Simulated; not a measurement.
# Phonon-limited resistivity of Cr2Mo in the C11b ordering

Wanted: the electron–phonon coupling λ, α²F(ω) and the phonon-limited resistivity of Cr2Mo in the C11b ordering, on meshes from cheap to dear.

Calculated with an electronic-structure code; DFT PBE, scalar-relativistic, plane waves, PAW, in the first sound run; inputs show where later runs differ.

The structure was built from a prototype and need not be the compound's stable phase.

## (1) The structure

It takes space group I4/mmm (No. 139, tetragonal). Conventional cell: a = 2.975 Å, b = 2.975 Å, c = 8.927 Å, α = 90.00°, β = 90.00°, γ = 90.00°. Nearest to Mo lie 8 Cr at 2.58 Å. Nearest to Cr lie 4 Mo at 2.58 Å and 4 Cr at 2.58 Å. Farther neighbours are not listed.

## (2) Rough relaxation

The start is far from rest, so a relaxation with loose thresholds does the first part.

input.yaml

```yaml
crystal:
  lattice:
    - [2.9755, 0.0, 0.0]
    - [0.0, 2.9755, 0.0]
    - [1.48775, 1.48775, 4.46325]
  atoms:
    - { symbol: Mo, position: [0.0, 0.0, 0.0] }
    - { symbol: Cr, position: [0.66666667, 0.66666667, 0.66666667] }
    - { symbol: Cr, position: [0.33333333, 0.33333333, 0.33333333] }
kpoints:
  mp_grid: { grid: [8, 8, 8] }
hamiltonian:
  xc: pbe
scf:
  occupations: { method: gaussian, width: 0.1 }
output:
  forces: true
  stress: true
  eigenvalues: true
relax:
  adjacent_minimum: "off"
  f_tol: 0.05
  max_steps: 80
  cell: { stress_tol: 0.5 }
```

Run with:

```bash
> dft run input.yaml --threads 4 --pin off --max-ram 8192MiB --backend cpu --events-out ev --progress --plain --runs-dir out
```

Numbers of over 12 decimals in the logs are rounded to 6 here.

The program printed:

```text
The last accepted step is kept in <dir> (removed where the run ends without a failure and the disk answers)
Engine: dft, x86_64-unknown-linux-gnu
Pseudopotentials: kind: paw
Pseudopotential: Mo, paw, valence charge 14, recommended cutoff 420 eV (normal), Mo.paw
Pseudopotential: Cr, paw, valence charge 14, recommended cutoff 420 eV (normal), Cr.paw
Functional definition: PBE
  parameter kappa = 0.804
  parameter beta = 0.066725
  exchange = pbe_x(kappa = kappa, mu = beta*pi^2/3)
  correlation = pbe_c(beta = beta)
Crystal: 3 atoms, lattice volume = 39.516 Å³
Basis set: ecut = 420 eV, 747 PW (Γ), exchange–correlation on 40×40×72 points (8 copies of the dense FFT grid, shifted against one another)
Bands: 26, of which v1, the nominal top of the filled ones, is band 21 counted from 1 (20 counted from 0)
Symmetry: 16 space group operations
Space group: I4/mmm (ITA 139), of the structure as read, at distance tolerance 3.4e-5 Å
k-points: 59 of 512
Non-local potential: Mo, projectors of the file, l = 0: 3, l = 1: 2, l = 2: 2, l = 3: 1
Non-local potential: Cr, projectors of the file, l = 0: 3, l = 1: 2, l = 2: 3, l = 3: 1
PAW form: soft (Blöchl's): semilocal exchange-correlation on the pseudo side does not see the compensation charge
PAW one-centre angular grid: Mo, 590 points (default); XC on 64 Gauss nodes
PAW one-centre angular grid: Cr, 590 points (default); XC on 64 Gauss nodes
Initial density: superposition of atomic densities (neutral atoms: chi_scale 0, normalization atom), corrected by the library's trained network
Initial wavefunctions: pseudopotential atomic-orbital guess
Functional: x = pbe(κ = 0.804, μ = 0.219515), c = pbe(β = 0.066725)
SCF iter   1: F=—  HF=-11711.233773 eV  |F-HF|=—  |Δ(HF+E_count)|=         —  Δρ=3.90e-3  dr2=7.29e-3  ethr=1.77e-3  ⟨swp⟩=3.9  Hψ=5216  notcnv=0
preconditioner: auto → Kerker (q_TF=auto, 2.756 Å⁻¹)  [metal: Δε(μ)=0.027 eV  Ē_g=3.609 eV  σ=0.100 eV  W_gap=0.15  n_scr=10 (ndim 8)  ℏωp=25.1 eV  f_vac=0.000  D(μ)=2.97/eV (n_scr^D=32)]
SCF iter   2: F=—  HF=-11711.235562 eV  |F-HF|=—  |Δ(HF+E_count)|=   1.79e-3  Δρ=2.07e-3  dr2=1.74e-3  ethr=1.73e-5  ⟨swp⟩=2.0  Hψ=2428  notcnv=0
SCF iter   3: F=—  HF=-11711.235621 eV  |F-HF|=—  |Δ(HF+E_count)|=   5.87e-5  Δρ=3.08e-4  dr2=6.48e-5  ethr=4.15e-6  ⟨swp⟩=2.0  Hψ=1970  notcnv=0
SCF iter   4: F=—  HF=-11711.235574 eV  |F-HF|=—  |Δ(HF+E_count)|=   4.69e-5  Δρ=7.25e-5  dr2=2.88e-6  ethr=1.54e-7  ⟨swp⟩=2.0  Hψ=2009  notcnv=0
iter 5 did not close the SCF: its close was put off for the readings that it lacked (scf_convergence_deferred on its scf_iter line)
SCF iter   5: F=-11711.235574 eV  HF=-11711.235574 eV  |F-HF|=2.69e-8  |Δ(HF+E_count)|=   3.79e-7  Δρ=1.02e-5  dr2=4.84e-8  ethr=6.87e-9  ⟨swp⟩=2.0  Hψ=2045  notcnv=0
SCF iter   6: F=-11711.235574 eV  HF=-11711.235574 eV  |F-HF|=2.08e-8  |Δ(HF+E_count)|=   2.66e-9  Δρ=7.95e-6  dr2=2.39e-8  ethr=1.15e-10  ⟨swp⟩=3.1  Hψ=5121  notcnv=0
SCF 1 converged in 6 iterations: F = -11711.235574 eV  dr2 = 2.39e-8
  greatest PAW one-centre occupation: 1.000 electrons in one spin orbital (limit 2), on the Cr atom at site 2 (counted from 0), in its partial waves of l = 0
relax step   1: F+E_penalty+E_count = -11711.23557378 eV  Δ(F+E_penalty+E_count) = +0.000e0 eV  max|allowed force component| = 7.485e-1 eV/Å  Δτ_max = 0.0000 Å  P = -1.189 GPa  Ω = 39.516 Å³  (6 SCF iters, dr2 threshold 1.00e-7 eV, accepted)
Crystal: 3 atoms, lattice volume = 39.245 Å³
Initial density: handed on by an earlier stage of this run
Initial wavefunctions: those handed on with the density
iter 1 solved again at ethr=1.53e-4 eV; its pass at ethr=3.10e-3 eV (dr2=6.43e-2 eV) is discarded
SCF iter   1: F=—  HF=-11711.266139 eV  |F-HF|=—  |Δ(HF+E_count)|=         —  Δρ=1.09e-2  dr2=6.38e-2  ethr=1.53e-4  ⟨swp⟩=1.0  Hψ=8308  notcnv=0
preconditioner: auto → Kerker (q_TF=auto, 2.759 Å⁻¹)  [metal: Δε(μ)=0.026 eV  Ē_g=3.617 eV  σ=0.100 eV  W_gap=0.15  n_scr=10 (ndim 8)  ℏωp=25.1 eV  f_vac=0.000  D(μ)=2.22/eV (n_scr^D=24)]
SCF iter   2: F=—  HF=-11711.261784 eV  |F-HF|=—  |Δ(HF+E_count)|=   4.36e-3  Δρ=5.16e-3  dr2=1.34e-2  ethr=1.52e-4  ⟨swp⟩=1.1  Hψ=1539  notcnv=0
SCF iter   3: F=—  HF=-11711.260693 eV  |F-HF|=—  |Δ(HF+E_count)|=   1.09e-3  Δρ=1.12e-3  dr2=7.73e-4  ethr=3.20e-5  ⟨swp⟩=2.0  Hψ=1785  notcnv=0
SCF iter   4: F=—  HF=-11711.260620 eV  |F-HF|=—  |Δ(HF+E_count)|=   7.25e-5  Δρ=3.88e-4  dr2=5.65e-5  ethr=1.84e-6  ⟨swp⟩=2.0  Hψ=1838  notcnv=0
SCF iter   5: F=—  HF=-11711.260547 eV  |F-HF|=—  |Δ(HF+E_count)|=   7.34e-5  Δρ=8.40e-5  dr2=4.54e-6  ethr=1.34e-7  ⟨swp⟩=2.0  Hψ=2041  notcnv=0
SCF iter   6: F=-11711.260546 eV  HF=-11711.260546 eV  |F-HF|=1.04e-7  |Δ(HF+E_count)|=   9.11e-7  Δρ=2.27e-5  dr2=1.58e-7  ethr=7.14e-10  ⟨swp⟩=3.2  Hψ=5602  notcnv=0
SCF 2 converged in 6 iterations: F = -11711.260546 eV  dr2 = 1.58e-7
relax step   2: F+E_penalty+E_count = -11711.26054576 eV  Δ(F+E_penalty+E_count) = -2.497e-2 eV  max|allowed force component| = 3.691e-2 eV/Å  Δτ_max = 0.0356 Å  P = -0.134 GPa  Ω = 39.245 Å³  energy of the carried Pulay correction = +1.204e-4 eV  (6 SCF iters, dr2 threshold 3.00e-7 eV, accepted)
Crystal: 3 atoms, lattice volume = 39.048 Å³
iter 1 solved again at ethr=2.47e-5 eV; its pass at ethr=3.10e-3 eV (dr2=1.04e-2 eV) is discarded
SCF iter   1: F=—  HF=-11711.271123 eV  |F-HF|=—  |Δ(HF+E_count)|=         —  Δρ=4.22e-3  dr2=1.02e-2  ethr=2.47e-5  ⟨swp⟩=1.1  Hψ=8009  notcnv=0
preconditioner: auto → Kerker (q_TF=auto, 2.762 Å⁻¹)  [metal: Δε(μ)=0.024 eV  Ē_g=3.643 eV  σ=0.100 eV  W_gap=0.13  n_scr=10 (ndim 8)  ℏωp=25.2 eV  f_vac=0.000  D(μ)=2.76/eV (n_scr^D=32)]
SCF iter   2: F=—  HF=-11711.270509 eV  |F-HF|=—  |Δ(HF+E_count)|=   6.13e-4  Δρ=2.13e-3  dr2=2.52e-3  ethr=2.44e-5  ⟨swp⟩=1.1  Hψ=1539  notcnv=0
SCF iter   3: F=—  HF=-11711.270258 eV  |F-HF|=—  |Δ(HF+E_count)|=   2.51e-4  Δρ=5.00e-4  dr2=1.82e-4  ethr=6.01e-6  ⟨swp⟩=2.0  Hψ=1737  notcnv=0
SCF iter   4: F=—  HF=-11711.270167 eV  |F-HF|=—  |Δ(HF+E_count)|=   9.09e-5  Δρ=1.87e-4  dr2=1.28e-5  ethr=4.34e-7  ⟨swp⟩=2.1  Hψ=1929  notcnv=0
SCF iter   5: F=—  HF=-11711.270164 eV  |F-HF|=—  |Δ(HF+E_count)|=   2.99e-6  Δρ=4.16e-5  dr2=5.85e-7  ethr=3.05e-8  ⟨swp⟩=2.0  Hψ=2069  notcnv=0
SCF iter   6: F=-11711.270164 eV  HF=-11711.270164 eV  |F-HF|=7.78e-9  |Δ(HF+E_count)|=   1.05e-7  Δρ=8.83e-6  dr2=2.09e-8  ethr=7.14e-10  ⟨swp⟩=5.2  Hψ=5891  notcnv=0
the search or the solves at the SCF's close seem to have found levels that the self-consistency loop had missed (the run counts 1). By its estimate they hold under 1e-12 electrons; where the run keeps them, the occupations were computed again with them
SCF 3 converged in 6 iterations: F = -11711.270164 eV  dr2 = 2.09e-8
relax step   3: F+E_penalty+E_count = -11711.27016419 eV  Δ(F+E_penalty+E_count) = -9.618e-3 eV  max|allowed force component| = 2.326e-2 eV/Å  Δτ_max = 0.0087 Å  P = +0.982 GPa  Ω = 39.048 Å³  energy of the carried Pulay correction = +2.087e-4 eV  (6 SCF iters, dr2 threshold 3.00e-7 eV, accepted)
[...]
relax step   4: F+E_penalty+E_count = -11711.27089652 eV  Δ(F+E_penalty+E_count) = -7.323e-4 eV  max|allowed force component| = 9.612e-3 eV/Å  Δτ_max = 0.0029 Å  P = +0.075 GPa  Ω = 39.192 Å³  energy of the carried Pulay correction = +1.441e-4 eV  (6 SCF iters, dr2 threshold 3.00e-7 eV, accepted)
Initial wavefunctions: pseudopotential atomic-orbital guess (no wavefunctions were taken with the density)
iter 1 solved again at ethr=3.37e-8 eV; its pass at ethr=3.10e-3 eV (dr2=1.42e-5 eV) is discarded
SCF iter   1: F=—  HF=-11711.270836 eV  |F-HF|=—  |Δ(HF+E_count)|=         —  Δρ=1.64e-5  dr2=1.51e-8  ethr=3.37e-8  ⟨swp⟩=3.0  Hψ=9418  notcnv=0
preconditioner: auto → Kerker (q_TF=auto, 2.760 Å⁻¹)  [metal: Δε(μ)=0.044 eV  Ē_g=3.631 eV  σ=0.100 eV  W_gap=0.24  n_scr=10 (ndim 8)  ℏωp=25.2 eV  f_vac=0.000  D(μ)=2.67/eV (n_scr^D=32)]
SCF iter   2: F=—  HF=-11711.270772 eV  |F-HF|=—  |Δ(HF+E_count)|=   6.38e-5  Δρ=8.92e-6  dr2=4.65e-9  ethr=3.59e-11  ⟨swp⟩=2.0  Hψ=2779  notcnv=0
iter 3 did not close the SCF: its close was put off for the readings that it lacked (scf_convergence_deferred on its scf_iter line)
SCF iter   3: F=-11711.270772 eV  HF=-11711.270772 eV  |F-HF|=9.09e-12  |Δ(HF+E_count)|=   4.85e-9  Δρ=6.72e-7  dr2=7.65e-11  ethr=1.11e-11  ⟨swp⟩=2.0  Hψ=2481  notcnv=0
iter 4 did not close the SCF: its close was put off for the readings that it lacked (scf_convergence_deferred on its scf_iter line)
SCF iter   4: F=-11711.270772 eV  HF=-11711.270772 eV  |F-HF|=0.00e0  |Δ(HF+E_count)|=  1.64e-11  Δρ=2.34e-7  dr2=1.01e-11  ethr=1.00e-12  ⟨swp⟩=1.0  Hψ=1535  notcnv=0
iter 5 did not close the SCF: its close was put off for the readings that it lacked (scf_convergence_deferred on its scf_iter line)
SCF iter   5: F=-11711.270772 eV  HF=-11711.270772 eV  |F-HF|=3.64e-12  |Δ(HF+E_count)|=  1.82e-12  Δρ=9.17e-8  dr2=3.08e-12  ethr=1.00e-12  ⟨swp⟩=1.0  Hψ=1534  notcnv=0
iter 6 did not close the SCF: its close was put off for the readings that it lacked (scf_convergence_deferred on its scf_iter line)
SCF iter   6: F=-11711.270772 eV  HF=-11711.270772 eV  |F-HF|=1.82e-12  |Δ(HF+E_count)|=  1.82e-12  Δρ=2.13e-8  dr2=1.48e-13  ethr=1.00e-12  ⟨swp⟩=1.0  Hψ=1534  notcnv=0
SCF iter   7: F=-11711.270772 eV  HF=-11711.270772 eV  |F-HF|=1.82e-12  |Δ(HF+E_count)|=  1.82e-12  Δρ=5.94e-9  dr2=1.24e-14  ethr=1.00e-12  ⟨swp⟩=1.0  Hψ=3304  notcnv=0
SCF 5 converged in 7 iterations: F = -11711.270772 eV  dr2 = 1.24e-14
relax step   5: F+E_penalty+E_count = -11711.27077248 eV  Δ(F+E_penalty+E_count) = +1.240e-4 eV  max|allowed force component| = 9.640e-3 eV/Å  Δτ_max = 0.0000 Å  P = +0.072 GPa  Ω = 39.192 Å³  stress off target by 1.03e-1 GPa  SCF on the basis re-selected at this cell (its energy is not comparable with the rows above)  (7 SCF iters)
basis re-selected at this cell: Δ(F+E_penalty+E_count) = +1.240e-4 eV, ΔP = -0.003 GPa vs the last step (what re-selecting the basis moved, of the pressure what is left beyond the Pulay correction that the steps carried, after the strain that the cell walked since its last selection, with what the two solves' SCF thresholds leave and, on support functions, any second-order correction that the steps lacked; it is no m [...]
SCF converged after 7 iterations
Free energy (F): -11711.270772 eV
Harris-Foulkes:  -11711.270772 eV  (|F-HF|=1.82e-12)
Internal energy: -11711.257417 eV  (E = F + TS)
E sigma→0 (E₀):  -11711.264095 eV
Entropy (-TS):   -0.013355 eV (-4.452 meV/atom)
Fermi energy:    19.842036 eV
--- Per-component energies (eV) ---
  E_band       = -349.338840
  E_kinetic    = 1127.541867
  E_local      = -3220.435696  (includes V_loc(G=0)·N_el)
  E_nonlocal   = 299.315460
  E_hartree    = 1326.416133
  E_xc         = -463.848283
  E_vxc        = -586.719810  (∫ρ·V_xc dr)
  E_paw        = -5590.594373  (= ΣΔE_a)
  E_vpaw       = -621.873698  (= ΣTr[D̂ρ^β])
  E_aug_tail   = 0.000771  (compensation charges beyond the density's cutoff)
  E_ewald      = -5189.653297
  E_smearing   = -0.013355  (= −TS)
  E_closure    = 0.000000  (closes the sum)
  Σ components = -11711.270772   (vs F -11711.270772, Δ=0.00e0)
--- Forces (eV/Å), atoms counted from 1 ---
  atom   1  Mo     0.00000000    -0.00000000     0.00000000
  atom   2  Cr     0.00000000     0.00000000    -0.00963994
  atom   3  Cr     0.00000000     0.00000000     0.00963994
  max |Σ_I F_I| component: 6.31e-30 eV/Å
--- Stress (GPa, compression-positive) ---
        0.102687       0.000000       0.000000
        0.000000       0.102687       0.000000
        0.000000       0.000000       0.009756
  P = ⅓ Tr σ = 0.0717 GPa (0.717 kbar)
--- Band table (eV; the first three rows and the last of 59) ---
  k-point 0: bands = [... 17 lower, 18.7907, 18.8636, 18.8636, 20.1656, 20.1656, 20.6549, 20.6549, 20.9872, ... 1 higher]
  k-point 1: bands = [... 17 lower, 18.8426, 18.8488, 18.8488, 19.7675, 19.7675, 20.9228, 20.9314, 21.0228, ... 1 higher]
  k-point 2: bands = [... 17 lower, 18.8125, 18.8125, 18.9925, 19.3465, 19.3465, 20.5570, 20.5770, 21.1032, ... 1 higher]
  k-point 58: bands = [... 17 lower, 17.7507, 17.7507, 19.8052, 19.8052, 20.8343, 20.9376, 20.9947, 21.0190, ... 1 higher]
--- Relaxed structure (4 steps of the walk, 4 accepted, 1 SCFs on fresh bases) ---
  F+E_penalty+E_count = -11711.27077248 eV   max|allowed force component| = 9.640e-3 eV/Å   (the final SCF, on the basis selected at the relaxed cell)
  cell:  # Å, volume = 39.1920 Å³
    - [2.973026, 0, 0.0]
    - [0, 2.973026, 0.0]
    - [1.486513, 1.486513, 4.434046]
  atoms:
    - { symbol: Mo, position: [0, 0, -1.2955607654936104e-19] }
    - { symbol: Cr, position: [0.671302, 0.671302, 0.657396] }
    - { symbol: Cr, position: [0.328698, 0.328698, 0.342604] }
```

The job ended after 4 s (4 threads of Intel Xeon Platinum 8375C at 2.90GHz (Ice Lake), shared host; peak memory 0.46 GiB; 14 s of CPU time).

Step by step:

```tsv
step	energy less that of the first step (eV)	largest force component (eV/Å)	pressure (GPa)	volume (Å³)
1	0.0000	0.7485	-1.19	39.52
2	-0.0250	0.0369	-0.13	39.25
3	-0.0346	0.0233	0.98	39.05
4	-0.0353	0.0096	0.07	39.19
5*	-0.0352	0.0096	0.07	39.19
```

Relaxation steps marked * repeat the geometry before them on a plane-wave basis chosen anew for their cell, so energy and pressure can jump there.

Forces are held to the 16 operations that the run works with; a distortion that breaks them can't arise in this run.

```tsv
conventional cell, symmetrised	before	after	change
a (Å)	2.975	2.973	-0.1 %
b (Å)	2.975	2.973	-0.1 %
c (Å)	8.927	8.868	-0.7 %
volume (Å³/atom)	13.17	13.06	-0.8 %
```

The atoms that moved most (Å, as changes of fractional coordinates times the final cell):

```tsv
atom	dx	dy	dz	length
Cr3	0.000	0.000	0.041	0.041
Cr2	0.000	0.000	-0.041	0.041
```

The relaxed structure:

```cif
data_structure
_symmetry_space_group_name_H-M 'P 1'
_symmetry_Int_Tables_number 1
_cell_length_a 2.9730
_cell_length_b 2.9730
_cell_length_c 4.9072
_cell_angle_alpha 72.366
_cell_angle_beta 72.366
_cell_angle_gamma 90.000
_cell_volume 39.19
loop_
_atom_site_label
_atom_site_type_symbol
_atom_site_fract_x
_atom_site_fract_y
_atom_site_fract_z
_atom_site_occupancy
Mo1 Mo 0.00000 0.00000 0.00000 1
Cr2 Cr 0.67130 0.67130 0.65740 1
Cr3 Cr 0.32870 0.32870 0.34260 1
```

Numbers from this step:

```
pressure          : 0.07171 GPa
volume per atom   : 13.06 Å³
metallic on mesh  : yes
gap on the k-mesh : 0 eV
```

The largest force is now 0.0096 eV/Å and the largest stress component 0.10 GPa.

## (3) Relaxation

Lattice constant and positions set the bands and the force constants, so the cell is relaxed first.

input.yaml, the sections that differ from step 2:

```yaml
crystal:
  lattice:
    - [2.9730260437, 0.0, 0.0]
    - [0.0, 2.9730260437, 0.0]
    - [1.4865130219, 1.4865130219, 4.4340459199]
  atoms:
    - { symbol: Mo, position: [0.0, 0.0, 0.0] }
    - { symbol: Cr, position: [0.6713019419, 0.6713019419, 0.6573961162] }
    - { symbol: Cr, position: [0.3286980581, 0.3286980581, 0.3426038838] }
kpoints:
  mp_grid: { grid: [10, 10, 10] }
relax:
  adjacent_minimum: "off"
  f_tol: 0.005
  max_steps: 80
  cell: { stress_tol: 0.05 }
# hamiltonian, scf, output: as in step 2
```

The program printed:

```text
[the first part of the log is left out]
  E_vxc        = -586.771612  (∫ρ·V_xc dr)
  E_paw        = -5590.763990  (= ΣΔE_a)
  E_vpaw       = -622.165271  (= ΣTr[D̂ρ^β])
  E_aug_tail   = 0.000795  (compensation charges beyond the density's cutoff)
  E_ewald      = -5191.377727
  E_smearing   = -0.011431  (= −TS)
  E_closure    = 0.000000  (closes the sum)
  Σ components = -11711.279028   (vs F -11711.279028, Δ=0.00e0)
--- Forces (eV/Å), atoms counted from 1 ---
  atom   1  Mo     0.00000000     0.00000000     0.00000000
[...]
-0.000000      -0.000000      -0.016703
  P = ⅓ Tr σ = -0.0161 GPa (-0.161 kbar)
--- Band table (eV; the first three rows and the last of 102) ---
[...]
--- Relaxed structure (5 steps of the walk, 5 accepted, 1 SCFs on fresh bases) ---
[...]
cell:  # Å, volume = 39.1490 Å³
    - [2.967708, 0, -1.6732458878413508e-11]
    - [0, 2.967708, -1.6732458716432874e-11]
    - [1.483854, 1.483854, 4.445068]
  atoms:
    - { symbol: Mo, position: [0, 0, 0] }
    - { symbol: Cr, position: [0.671449, 0.671449, 0.657102] }
    - { symbol: Cr, position: [0.328551, 0.328551, 0.342898] }
```

Elapsed: 6.9 s, on 4 threads; peak memory 0.5 GiB; 25 s of CPU time.

Step by step:

```tsv
step	energy less that of the first step (eV)	largest force component (eV/Å)	pressure (GPa)	volume (Å³)
1	0.0000	0.0045	-0.27	39.19
2	0.0000	0.0407	0.08	39.14
3	-0.0005	0.0139	-0.04	39.15
4	-0.0005	0.0082	-0.01	39.15
5	-0.0005	0.0006	-0.02	39.15
6	-0.0005	0.0006	-0.02	39.15
```

The log counts 1 steps on a newly chosen plane-wave basis, not all of them marked here; energy and pressure can jump at such steps.

```tsv
conventional cell, symmetrised	before	after	change
a (Å)	2.973	2.968	-0.2 %
b (Å)	2.973	2.968	-0.2 %
c (Å)	8.868	8.890	+0.2 %
volume (Å³/atom)	13.06	13.05	-0.1 %
```

The relaxed structure:

```xyz
3
Lattice="2.9677 0.0000 0.0000 0.0000 2.9677 0.0000 1.4839 1.4839 4.4451" Properties=species:S:1:pos:R:3 pbc="T T T"
Mo    0.0000    0.0000    0.0000
Cr    2.9677    2.9677    2.9209
Cr    1.4839    1.4839    1.5242
```

This step gave:

```yaml
pressure: -0.01613 GPa
volume_per_atom: 13.05 Å³
```

The largest force is now 6.4e-4 eV/Å and the largest stress component 0.017 GPa.

## (4) Tight relaxation

Residual forces and stress shift phonon frequencies, so the cell is relaxed again, with tight thresholds and the mesh and smearing of this input.

input.yaml

```yaml
crystal:
  lattice:
    - [2.9677082759, 0.0, 0.0]
    - [0.0, 2.9677082759, 0.0]
    - [1.483854138, 1.483854138, 4.4450683972]
  atoms:
    - { symbol: Mo, position: [0.0, 0.0, 0.0] }
    - { symbol: Cr, position: [0.6714490544, 0.6714490544, 0.6571018912] }
    - { symbol: Cr, position: [0.3285509456, 0.3285509456, 0.3428981088] }
kpoints:
  mp_grid: { grid: [10, 10, 10] }
hamiltonian:
  xc: pbe
scf:
  occupations: { method: methfessel_paxton, width: 0.2 }
output:
  forces: true
  stress: true
  eigenvalues: true
relax:
  adjacent_minimum: "off"
  f_tol: 0.001
  max_steps: 60
  cell: { stress_tol: 0.01 }
```

The program printed:

```text
[the first part of the log is left out]
  E_vxc        = -586.784718  (∫ρ·V_xc dr)
  E_paw        = -5590.767575  (= ΣΔE_a)
  E_vpaw       = -622.172392  (= ΣTr[D̂ρ^β])
  E_aug_tail   = 0.000794  (compensation charges beyond the density's cutoff)
  E_ewald      = -5191.793286
  E_smearing   = 0.002520  (= −TS)
  E_closure    = 0.000000  (closes the sum)
  Σ components = -11711.273090   (vs F -11711.273090, Δ=0.00e0)
--- Forces (eV/Å), atoms counted from 1 ---
  atom   1  Mo     0.00000000     0.00000000     0.00000000
[...]
0.000000       0.000000       0.000120
  P = ⅓ Tr σ = -0.0001 GPa (-0.001 kbar)
--- Band table (eV; the first three rows and the last of 102) ---
[...]
--- Relaxed structure (3 steps of the walk, 3 accepted, 1 SCFs on fresh bases) ---
[...]
cell:  # Å, volume = 39.1395 Å³
    - [2.967294, 0, -1.668877551745571e-11]
    - [0, 2.967294, -1.6688775532633752e-11]
    - [1.483647, 1.483647, 4.445227]
  atoms:
    - { symbol: Mo, position: [0, 0, 0] }
    - { symbol: Cr, position: [0.671453, 0.671453, 0.657093] }
    - { symbol: Cr, position: [0.328547, 0.328547, 0.342907] }
```

It took 4.3 s on 4 threads; peak memory 0.5 GiB; 15 s of CPU time.

Little changed from the start: no atom moved by 0.005 Å and no cell edge by 0.1 %.

Numbers from this step:

```
pressure : -6.58e-5 GPa
```

The largest force is now 8.8e-4 eV/Å and the largest stress component 1.6e-4 GPa, small enough for phonons.

[end of part 1 of 4]

[Logs are printed without paths, hosts, clocks, repeated set-up lines and the standing remarks that a program may print on its own settings, such as how far it seeks lower states.]

[Hosts, paths, dates, database ids (printed as entryN), source tags and the programs' standing remarks are cut or masked in the printed files.]
